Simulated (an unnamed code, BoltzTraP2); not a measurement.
**La2AsN (invented, CuAu-ordered zincblende type): band edges, effective masses and transport**

How do electrons and holes move in La2AsN (invented, CuAu-ordered zincblende type)? Find the band edges, their curvature and the transport coefficients against doping.

Method: DFT PBE, scalar-relativistic, plane waves, PAW, in the unnamed code.

## (1) Set-up

It takes space group P-4m2 (No. 115, tetragonal). Conventional cell: a = 4.915 Å, b = 4.915 Å, c = 6.951 Å, α = 90.00°, β = 90.00°, γ = 90.00°. Nearest to N lie 4 La at 3.01 Å. Nearest to As lie 4 La at 3.01 Å. Nearest to La lie 2 As at 3.01 Å and 2 N at 3.01 Å. Farther neighbours and most contacts between anions are not listed.

## (2) A first look on a coarse mesh

A coarse mesh with broad smearing shows cheaply whether there is a gap and how far the cell is from rest. The later settings follow from it.

The input, input.yaml:

```yaml
crystal:
  lattice:
    - [4.91531, 0.0, 0.0]
    - [0.0, 4.91531, 0.0]
    - [0.0, 0.0, 6.9513]
  atoms:
    - { symbol: "N", position: [0.0, 0.0, 0.0] }
    - { symbol: As, position: [0.5, 0.5, 0.5] }
    - { symbol: La, position: [0.0, 0.5, 0.25] }
    - { symbol: La, position: [0.5, 0.0, 0.75] }
kpoints:
  mp_grid: { grid: [4, 4, 4] }
hamiltonian:
  xc: pbe
scf:
  occupations: { method: gaussian, width: 0.1 }
output:
  forces: true
  stress: true
  eigenvalues: true
```

Launch:

```
$ dft run input.yaml --threads 2 --pin off --max-ram 5120MiB --backend cpu --events-out ev --progress --plain --runs-dir out
```

Numbers of over 12 decimals in the logs are rounded to 6 here.

Log:

```text
Engine: dft, x86_64-unknown-linux-gnu
Pseudopotentials: kind: paw
Pseudopotential: N, paw, valence charge 5, recommended cutoff 420 eV (normal), N.paw
Pseudopotential: As, paw, valence charge 15, recommended cutoff 420 eV (normal), As.paw
Pseudopotential: La, paw, valence charge 11, recommended cutoff 420 eV (normal), La.paw
Functional definition: PBE
  parameter kappa = 0.804
  parameter beta = 0.066725
  exchange = pbe_x(kappa = kappa, mu = beta*pi^2/3)
  correlation = pbe_c(beta = beta)
Crystal: 4 atoms, lattice volume = 167.945 Å³
Basis set: ecut = 420 eV, 3299 PW (Γ), exchange–correlation on 72×72×96 points (8 copies of the dense FFT grid, shifted against one another)
Bands: 26, of which v1, the nominal top of the filled ones, is band 21 counted from 1 (20 counted from 0)
Symmetry: 8 space group operations
Space group: P-4m2 (ITA 115), of the structure as read, at distance tolerance 5.5e-5 Å
k-points: 18 of 64 (time reversal used)
Non-local potential: N, projectors of the file, l = 0: 2, l = 1: 2, l = 2: 1
Non-local potential: As, projectors of the file, l = 0: 2, l = 1: 2, l = 2: 3, l = 3: 1
Non-local potential: La, projectors of the file, l = 0: 3, l = 1: 2, l = 2: 2, l = 3: 3
PAW form: soft (Blöchl's): semilocal exchange-correlation on the pseudo side does not see the compensation charge
PAW one-centre angular grid: N, 110 points (default); XC on 64 Gauss nodes
PAW one-centre angular grid: As, 590 points (default); XC on 64 Gauss nodes
PAW one-centre angular grid: La, 590 points (default); XC on 64 Gauss nodes
Initial density: superposition of atomic densities (neutral atoms: chi_scale 0, normalization atom), corrected by the library's trained network
Initial wavefunctions: pseudopotential atomic-orbital guess
Functional: x = pbe(κ = 0.804, μ = 0.219515), c = pbe(β = 0.066725)
SCF iter   1: F=—  HF=-17741.624736 eV  |F-HF|=—  |Δ(HF+E_count)|=         —  Δρ=3.04e-3  dr2=5.72e-2  ethr=1.77e-3  ⟨swp⟩=7.8  Hψ=2054  notcnv=0
preconditioner: auto → Resta (q_TF=auto, 2.166 Å⁻¹)  ε∞=6.9  [insulator: Δε(μ)=0.568 eV  Ē_g=4.714 eV  σ=0.100 eV  W_gap=1.00  n_scr=28 (ndim 8)  ℏωp=11.5 eV  f_vac=0.048  D(μ)=0.00/eV (n_scr^D=0)  ε∞_Penn≈6.9]
SCF iter   2: F=—  HF=-17741.617398 eV  |F-HF|=—  |Δ(HF+E_count)|=   7.34e-3  Δρ=1.46e-3  dr2=1.42e-2  ethr=1.36e-4  ⟨swp⟩=3.0  Hψ=851  notcnv=0  defer=12
SCF iter   3: F=—  HF=-17741.617893 eV  |F-HF|=—  |Δ(HF+E_count)|=   4.95e-4  Δρ=1.76e-3  dr2=8.35e-3  ethr=3.39e-5  ⟨swp⟩=3.0  Hψ=900  notcnv=0  defer=12
SCF iter   4: F=—  HF=-17741.617633 eV  |F-HF|=—  |Δ(HF+E_count)|=   2.59e-4  Δρ=1.09e-3  dr2=3.63e-3  ethr=1.99e-5  ⟨swp⟩=2.0  Hψ=600  notcnv=0  defer=12
SCF iter   5: F=—  HF=-17741.617622 eV  |F-HF|=—  |Δ(HF+E_count)|=   1.14e-5  Δρ=2.96e-4  dr2=3.23e-4  ethr=8.63e-6  ⟨swp⟩=2.0  Hψ=510  notcnv=0  defer=12
SCF iter   6: F=—  HF=-17741.617788 eV  |F-HF|=—  |Δ(HF+E_count)|=   1.66e-4  Δρ=1.13e-4  dr2=5.05e-5  ethr=7.69e-7  ⟨swp⟩=2.0  Hψ=830  notcnv=0  defer=12
SCF iter   7: F=—  HF=-17741.617888 eV  |F-HF|=—  |Δ(HF+E_count)|=   1.01e-4  Δρ=4.54e-5  dr2=8.51e-6  ethr=1.20e-7  ⟨swp⟩=2.0  Hψ=571  notcnv=0  defer=11
SCF iter   8: F=—  HF=-17741.617899 eV  |F-HF|=—  |Δ(HF+E_count)|=   1.12e-5  Δρ=1.17e-5  dr2=4.77e-7  ethr=2.03e-8  ⟨swp⟩=3.0  Hψ=857  notcnv=0  defer=11
SCF iter   9: F=-17741.617900 eV  HF=-17741.617900 eV  |F-HF|=3.64e-8  |Δ(HF+E_count)|=   4.46e-7  Δρ=3.68e-6  dr2=4.81e-8  ethr=2.38e-10  ⟨swp⟩=16.7  Hψ=2726  notcnv=0
SCF 1 converged in 9 iterations: F = -17741.617900 eV  dr2 = 4.81e-8
  greatest PAW one-centre occupation: 0.999 electrons in one spin orbital (limit 2), on the As atom at site 1 (counted from 0), in its partial waves of l = 2
SCF converged after 9 iterations
Free energy (F): -17741.617900 eV
Harris-Foulkes:  -17741.617900 eV  (|F-HF|=3.64e-8)
Internal energy: -17741.617900 eV  (E = F + TS)
E sigma→0 (E₀):  -17741.617900 eV
Entropy (-TS):   -0.000000 eV (-0.000 meV/atom)
Fermi energy:    5.066095 eV
--- Per-component energies (eV) ---
  E_band       = -522.497327
  E_kinetic    = 594.387059
  E_local      = -3904.274512  (includes V_loc(G=0)·N_el)
  E_nonlocal   = -432.965032
  E_hartree    = 1786.749241
  E_xc         = -409.533617
  E_vxc        = -439.142515  (∫ρ·V_xc dr)
  E_paw        = -12794.783520  (= ΣΔE_a)
  E_vpaw       = 86.003088  (= ΣTr[D̂ρ^β])
  E_aug_tail   = 0.000092  (compensation charges beyond the density's cutoff)
  E_ewald      = -2581.197610
  E_smearing   = -0.000000  (= −TS)
  E_closure    = -0.000000  (closes the sum)
  Σ components = -17741.617900   (vs F -17741.617900, Δ=0.00e0)
--- Forces (eV/Å), atoms counted from 1 ---
  atom   1  N      0.00000000     0.00000000     0.00000000
  atom   2  As     0.00000000     0.00000000     0.00000000
  atom   3  La     0.00000000     0.00000000    -1.97303987
  atom   4  La     0.00000000     0.00000000     1.97303987
  max |Σ_I F_I| component: 2.09e-17 eV/Å
--- Stress (GPa, compression-positive) ---
       -8.846446       0.000000       0.000000
        0.000000      -8.846446       0.000000
        0.000000       0.000000      -8.832087
  P = ⅓ Tr σ = -8.8417 GPa (-88.417 kbar)
--- Band table (eV; the first three rows and the last of 18) ---
  k-point 0: bands = [... 17 lower, 3.4358, 3.9860, 4.6105, 4.6105, 5.3635, 5.9126, 6.3442, 6.3555, ... 1 higher]
  k-point 1: bands = [... 17 lower, 3.4780, 3.8372, 4.5084, 4.5084, 5.7198, 5.9692, 6.3371, 6.3622, ... 1 higher]
  k-point 2: bands = [... 17 lower, 3.5278, 3.7321, 4.4025, 4.4025, 5.9991, 6.1670, 6.2858, 6.3302, ... 1 higher]
  k-point 17: bands = [... 17 lower, 4.1262, 4.2068, 4.2068, 4.7508, 5.7770, 6.0129, 6.3116, 6.3325, ... 1 higher]
```

The job ended after 4.5 s (2 threads of AMD EPYC 7R43, shared host; peak memory 0.45 GiB).

The column dr2 measures how far the density is from self-consistency, as an energy; F and HF (Harris–Foulkes) agree once it is small.

A gap read on the k-mesh alone can miss the band edges.

Numbers from this step:

| Property | Result |
| --- | --- |
| free energy | -17741.6179 eV |
| pressure | -8.842 GPa |
| energy per atom | -4435.4045 eV |
| volume per atom | 41.99 Å³ |
| VBM k | -0.5, -0.5, -0.5 |
| CBM k | 0, 0, 0 |
| gap on the ground-state mesh | 0.6128 eV |
| direct gap on the ground-state mesh | 0.7530 eV |

Force by atom:

```
atom  x (eV/Å)  y (eV/Å)  z (eV/Å)  size
  N1      0.00      0.00      0.00  0.00
 As2      0.00      0.00      0.00  0.00
 La3      0.00      0.00     -1.97  1.97
 La4      0.00      0.00      1.97  1.97
```

The cell starts stretched (-8.8 GPa), and the mesh shows a gap of 0.61 eV.

## (3) Rough relaxation

The start is far from rest, so a rough relaxation on the coarse mesh comes first.

input.yaml, as its differences from that of step 2:

```diff
@@ -20 +20,6 @@
   eigenvalues: true
+relax:
+  adjacent_minimum: "off"
+  f_tol: 0.05
+  max_steps: 80
+  cell: { stress_tol: 0.5 }
```

Log:

```text
[...]
Crystal: 4 atoms, lattice volume = 167.945 Å³
Basis set: ecut = 420 eV, 3299 PW (Γ), exchange–correlation on 72×72×96 points (8 copies of the dense FFT grid, shifted against one another)
Bands: 26, of which v1, the nominal top of the filled ones, is band 21 counted from 1 (20 counted from 0)
Symmetry: 8 space group operations
[...]
k-points: 18 of 64 (time reversal used)
[...]
SCF iter   1: F=—  HF=-17741.624736 eV  |F-HF|=—  |Δ(HF+E_count)|=         —  Δρ=3.04e-3  dr2=5.72e-2  ethr=1.77e-3  ⟨swp⟩=7.8  Hψ=2054  notcnv=0
[...]
SCF iter   9: F=-17741.617900 eV  HF=-17741.617900 eV  |F-HF|=3.64e-8  |Δ(HF+E_count)|=   4.46e-7  Δρ=3.68e-6  dr2=4.81e-8  ethr=2.38e-10  ⟨swp⟩=16.7  Hψ=2726  notcnv=0
SCF 1 converged in 9 iterations: F = -17741.617900 eV  dr2 = 4.81e-8
[...]
relax step   1: F+E_penalty+E_count = -17741.61789994 eV  Δ(F+E_penalty+E_count) = +0.000e0 eV  max|allowed force component| = 1.973e0 eV/Å  Δτ_max = 0.0000 Å  P = -8.842 GPa  Ω = 167.945 Å³  (9 SCF iters, dr2 threshold 1.00e-7 eV, accepted)
Crystal: 4 atoms, lattice volume = 153.186 Å³
Basis set: ecut = 420 eV, 2983 PW (Γ), exchange–correlation on 72×72×96 points (8 copies of the dense FFT grid, shifted against one another)
[...]
iter 1 solved again at ethr=1.02e-3 eV; its pass at ethr=3.10e-3 eV (dr2=4.30e-1 eV) is discarded
[...]
SCF iter   8: F=-17743.079051 eV  HF=-17743.079051 eV  |F-HF|=5.90e-8  |Δ(HF+E_count)|=   3.76e-6  Δρ=1.05e-5  dr2=3.36e-7  ethr=9.52e-10  ⟨swp⟩=15.0  Hψ=3654  notcnv=0
SCF 2 converged in 8 iterations: F = -17743.079051 eV  dr2 = 3.36e-7
relax step   2: F+E_penalty+E_count = -17743.07905136 eV  Δ(F+E_penalty+E_count) = -1.461e0 eV  max|allowed force component| = 1.243e0 eV/Å  Δτ_max = 0.1951 Å  P = -8.880 GPa  Ω = 153.186 Å³  energy of the carried Pulay correction = +5.560e-3 eV  (8 SCF iters, dr2 threshold 4.00e-7 eV, accepted)
Crystal: 4 atoms, lattice volume = 133.076 Å³
Basis set: ecut = 420 eV, 2597 PW (Γ), exchange–correlation on 72×72×96 points (8 copies of the dense FFT grid, shifted against one another)
[...]
SCF iter   8: F=-17744.342012 eV  HF=-17744.342012 eV  |F-HF|=1.36e-7  |Δ(HF+E_count)|=   2.58e-6  Δρ=6.51e-6  dr2=7.18e-8  ethr=9.52e-10  ⟨swp⟩=14.4  Hψ=2955  notcnv=0
the search or the solves at the SCF's close seem to have found levels that the self-consistency loop had missed (the run counts 1). By its estimate they hold under 1e-12 electrons; where the run keeps them, the occupations were computed again with them
SCF 3 converged in 8 iterations: F = -17744.342012 eV  dr2 = 7.18e-8
relax step   3: F+E_penalty+E_count = -17744.34201244 eV  Δ(F+E_penalty+E_count) = -1.263e0 eV  max|allowed force component| = 3.507e-1 eV/Å  Δτ_max = 0.1723 Å  P = -6.000 GPa  Ω = 133.076 Å³  energy of the carried Pulay correction = +1.402e-2 eV  (8 SCF iters, dr2 threshold 4.00e-7 eV, accepted)
[...]
relax step   4: F+E_penalty+E_count = -17744.68802991 eV  Δ(F+E_penalty+E_count) = -3.460e-1 eV  max|allowed force component| = 1.924e-1 eV/Å  Δτ_max = 0.0709 Å  P = +1.572 GPa  Ω = 114.052 Å³  energy of the carried Pulay correction = +2.313e-2 eV  (8 SCF iters, dr2 threshold 4.00e-7 eV, accepted)
[...]
relax step   5: F+E_penalty+E_count = -17744.70515876 eV  Δ(F+E_penalty+E_count) = -1.713e-2 eV  max|allowed force component| = 9.933e-2 eV/Å  Δτ_max = 0.0236 Å  P = -0.262 GPa  Ω = 117.452 Å³  energy of the carried Pulay correction = +2.141e-2 eV  (7 SCF iters, dr2 threshold 4.00e-7 eV, accepted)
[...]
relax step   6: F+E_penalty+E_count = -17744.70735027 eV  Δ(F+E_penalty+E_count) = -2.192e-3 eV  max|allowed force component| = 2.018e-2 eV/Å  Δτ_max = 0.0107 Å  P = -0.069 GPa  Ω = 117.033 Å³  energy of the carried Pulay correction = +2.162e-2 eV  (6 SCF iters, dr2 threshold 4.00e-7 eV, accepted)
Basis set: ecut = 420 eV, 2277 PW (Γ), exchange–correlation on 60×60×90 points (8 copies of the dense FFT grid, shifted against one another)
[...]
SCF iter   6: F=-17744.701624 eV  HF=-17744.701624 eV  |F-HF|=5.78e-10  |Δ(HF+E_count)|=   3.72e-9  Δρ=6.97e-7  dr2=6.36e-10  ethr=9.52e-12  ⟨swp⟩=6.8  Hψ=1960  notcnv=0
SCF 7 converged in 6 iterations: F = -17744.701624 eV  dr2 = 6.36e-10
relax step   7: F+E_penalty+E_count = -17744.70162357 eV  Δ(F+E_penalty+E_count) = +5.727e-3 eV  max|allowed force component| = 2.038e-2 eV/Å  Δτ_max = 0.0000 Å  P = -0.145 GPa  Ω = 117.033 Å³  stress off target by 3.33e-1 GPa  SCF on the basis re-selected at this cell (its energy is not comparable with the rows above)  (6 SCF iters)
basis re-selected at this cell: Δ(F+E_penalty+E_count) = +5.727e-3 eV, ΔP = -0.075 GPa vs the last step (what re-selecting the basis moved, of the pressure what is left beyond the Pulay correction that the steps carried, after the strain that the cell walked since its last selection, with what the two solves' SCF thresholds leave and, on support functions, any second-order correction that the steps lacked; it is no measure of the basis error at this ecutwfc). The dense FFT grid was sized anew with the basis: this SCF ran on 30×30×45 points, the steps before it on 36×36×48, so part of this shift can come from that change (see relax.cell in the input reference). [rest of the remark cut]
SCF converged after 6 iterations
Free energy (F): -17744.701624 eV
[...]
Internal energy: -17744.701444 eV  (E = F + TS)
E sigma→0 (E₀):  -17744.701534 eV
Entropy (-TS):   -0.000180 eV (-0.045 meV/atom)
Fermi energy:    8.208824 eV
[...]
--- Forces (eV/Å), atoms counted from 1 ---
  atom   1  N      0.00000000    -0.00000000    -0.00000000
  atom   2  As     0.00000000     0.00000000    -0.00000000
  atom   3  La     0.00000000    -0.00000000    -0.02037780
  atom   4  La     0.00000000    -0.00000000     0.02037780
  max |Σ_I F_I| component: 1.67e-16 eV/Å
--- Stress (GPa, compression-positive) ---
       -0.050229      -0.000000      -0.000000
       -0.000000      -0.050229       0.000000
       -0.000000       0.000000      -0.333297
  P = ⅓ Tr σ = -0.1446 GPa (-1.446 kbar)
--- Band table (eV; the first three rows and the last of 18) ---
  k-point 0: bands = [... 17 lower, 6.3321, 6.4084, 8.0376, 8.0376, 8.3614, 9.8886, 10.7347, 10.7357, ... 1 higher]
  k-point 1: bands = [... 17 lower, 6.4469, 6.4469, 7.7893, 7.7893, 8.8418, 10.0033, 10.7177, 10.7345, ... 1 higher]
  k-point 2: bands = [... 17 lower, 6.6079, 6.6079, 7.5099, 7.5099, 9.2285, 10.0539, 10.7084, 10.7342, ... 1 higher]
  k-point 17: bands = [... 17 lower, 6.9806, 6.9806, 7.3159, 7.7273, 9.3991, 9.9282, 10.1490, 10.1490, ... 1 higher]
--- Relaxed structure (6 steps of the walk, 6 accepted, 1 SCFs on fresh bases) ---
  F+E_penalty+E_count = -17744.70162357 eV   max|allowed force component| = 2.038e-2 eV/Å   (the final SCF, on the basis selected at the relaxed cell)
  cell:  # Å, volume = 117.0331 Å³
    - [4.351962, 0, 0]
    - [0, 4.351962, 0.0]
    - [0, 0.0, 6.179290]
  atoms:
    - { symbol: N, position: [0, 0, 0] }
    - { symbol: As, position: [0.5, 0.5, 0.5] }
    - { symbol: La, position: [0, 0.5, 0.188802] }
    - { symbol: La, position: [0.5, 0, 0.811198] }
```

Run time: 28 s. Hardware: 2 threads; peak memory 0.5 GiB; 54 s of CPU time.

The steps of the relaxation:

```
step  energy less that of the first step (eV)  largest force component (eV/Å)  pressure (GPa)  volume (Å³)
   1                                   0.0000                          1.9730           -8.84       167.95
   2                                  -1.4612                          1.2432           -8.88       153.19
   3                                  -2.7241                          0.3507           -6.00       133.08
   4                                  -3.0701                          0.1924            1.57       114.05
   5                                  -3.0873                          0.0993           -0.26       117.45
   6                                  -3.0894                          0.0202           -0.07       117.03
  7*                                  -3.0837                          0.0204           -0.14       117.03
```

Relaxation steps marked * repeat the geometry before them on a plane-wave basis chosen anew for their cell, so energy and pressure can jump there.

The run keeps the 8 symmetry operations that it works with, so distortions that break them were not tested.

```
conventional cell, symmetrised  before  after   change
                         a (Å)   4.915  4.352  -11.5 %
                         b (Å)   4.915  4.352  -11.5 %
                         c (Å)   6.951  6.179  -11.1 %
              volume (Å³/atom)   41.99  29.26  -30.3 %
```

The atoms that moved most (Å, as changes of fractional coordinates times the final cell):

```
atom     dx     dy      dz  length
 La4  0.000  0.000   0.378   0.378
 La3  0.000  0.000  -0.378   0.378
```

The relaxed structure:

```cif
data_structure
_symmetry_space_group_name_H-M 'P 1'
_symmetry_Int_Tables_number 1
_cell_length_a 4.3520
_cell_length_b 4.3520
_cell_length_c 6.1793
_cell_angle_alpha 90.000
_cell_angle_beta 90.000
_cell_angle_gamma 90.000
_cell_volume 117.03
loop_
_atom_site_label
_atom_site_type_symbol
_atom_site_fract_x
_atom_site_fract_y
_atom_site_fract_z
_atom_site_occupancy
N1 N 0.00000 0.00000 0.00000 1
As2 As 0.50000 0.50000 0.50000 1
La3 La 0.00000 0.50000 0.18880 1
La4 La 0.50000 0.00000 0.81120 1
```

Numbers from this step:

```yaml
free_energy: -17744.7016 eV
energy_at_zero_smearing: -17744.7015 eV
pressure: -0.1446 GPa
energy_per_atom: -4436.1754 eV
volume_per_atom: 29.26 Å³
vbm_k: 0, 0, 0
gap_on_the_ground_state_mesh: 0.3238 eV
direct_gap_on_the_ground_state_mesh: 0.3238 eV
```

The relaxation ends with a largest force component of 0.020 eV/Å and a pressure of -0.14 GPa.

[end of part 1 of 5]

[Launcher and loader lines and one remark on files are left out of these logs.]

[Logs are printed without paths, hosts, clocks, repeated set-up lines and the standing remarks that a program may print on its own settings, such as how far it seeks lower states.]

[Hosts, paths, dates, database ids (printed as entryN), source tags and the programs' standing remarks are cut or masked in the printed files.]
